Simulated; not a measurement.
Below: the transmission against energy of (3,3) C nanotube, B in place of one C.

Level of theory: DFT PBE, plane waves, PAW; transmission of a junction in a wire. Run with cutoff 350 eV, 1×1×4 k-mesh, Fermi-Dirac occupations, smearing width 0.05 eV, defect B in place of one C, PAW set soft 2. The program's warnings: cutoff below recommended and xc potential rough in thin density. The program calls the step of the lead's Hamiltonian too large.

The transmission, one spin by energy, zero at the Fermi level:

```
energy (eV)  transmission, one spin
      -1.26                    1.01
      -1.19                    1.05
      -1.12                    1.10
      -1.05                    1.16
      -0.98                    1.23
      -0.91                    1.30
      -0.84                    1.36
      -0.77                    1.42
      -0.70                    1.48
      -0.63                    1.53
      -0.59                    1.56
      -0.53                    1.60
      -0.46                    1.65
      -0.39                    1.69
      -0.32                    1.72
      -0.24                    1.76
      -0.17                    1.78
      -0.10                    1.81
      -0.04                    1.82
       0.00                    1.82
       0.04                    1.92
       0.10                    1.87
       0.17                    1.88
       0.24                    1.90
       0.32                    1.91
       0.39                    1.92
       0.46                    1.93
       0.53                    1.93
       0.59                    1.94
       0.63                    1.95
       0.70                    1.96
       0.77                    2.20
       0.84                    3.39
       0.91                    3.94
       0.98                    4.22
       1.05                    4.71
       1.12                    4.77
       1.19                    4.06
       1.26                    4.12
```

What does this show?

Each channel passes at most one electron wave, so a value between whole numbers means that at least one channel is partly reflected. At the Fermi level the transmission is 1.82.

Run time: 20 min on 4 threads of Arm Neoverse V2, shared host (SCF, transmission and DOS, PBE, BC107, 108 atoms, k-mesh 1×1×4, cutoff 350 eV).

[Logs are printed without paths, hosts, clocks, repeated set-up lines and the standing remarks that a program may print on its own settings, such as how far it seeks lower states.]

[Hosts, paths, dates, database ids (printed as entryN), source tags and the programs' standing remarks are cut or masked in the printed files.]
